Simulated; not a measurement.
# Calculated records

```
Pt chain started as a zigzag under tension and compression
1.0
     9.00000    0.00000    0.00000
     0.00000    7.50000    0.00000
     0.00000    0.00000    5.53652
Pt
2
Direct
  0.50001 0.50000 0.00000
  0.49999 0.50000 0.50000
# method: DFT PBE, plane waves, PAW; relaxation at a fixed period (and 3 further levels or steps)
# program: unnamed code
# settings of one run: stretch 1.3, cutoff 420 eV, 1×1×15 k-mesh, Fermi-Dirac occupations, smearing width 0.05 eV, collinear spin, starting moments 0.6 0.6 μB
# cost: 20 runs, 18 min in all on 4 threads of Intel Xeon Platinum 8488C (Sapphire Rapids), shared host (the runs of this entry)
# notes: The run is spin-polarised, with a total moment of 2.40 μB a cell (absolute 2.40). Values taken over the cell’s volume include its vacuum. Spin-orbit coupling is left out. Spin-orbit coupling is left out, which matters for the bands of heavy atoms. No search over magnetic orders was made; another may lie lower.
# relaxed cell length: 4.259 Å
# conductance at period × 0.88: 1.19 G₀
# conductance at period × 1.0: 2.00 G₀
# conductance at period × 1.13: 2.60 G₀
# conductance at period × 1.3: 2.92 G₀
# absolute moment at period × 0.88: 1.42 μB
# absolute moment at period × 1.0: 0 μB
# absolute moment at period × 1.3: 2.40 μB
```

[Logs are printed without paths, hosts, clocks, repeated set-up lines and the standing remarks that a program may print on its own settings, such as how far it seeks lower states.]

[Hosts, paths, dates, database ids (printed as entryN), source tags and the programs' standing remarks are cut or masked in the printed files.]
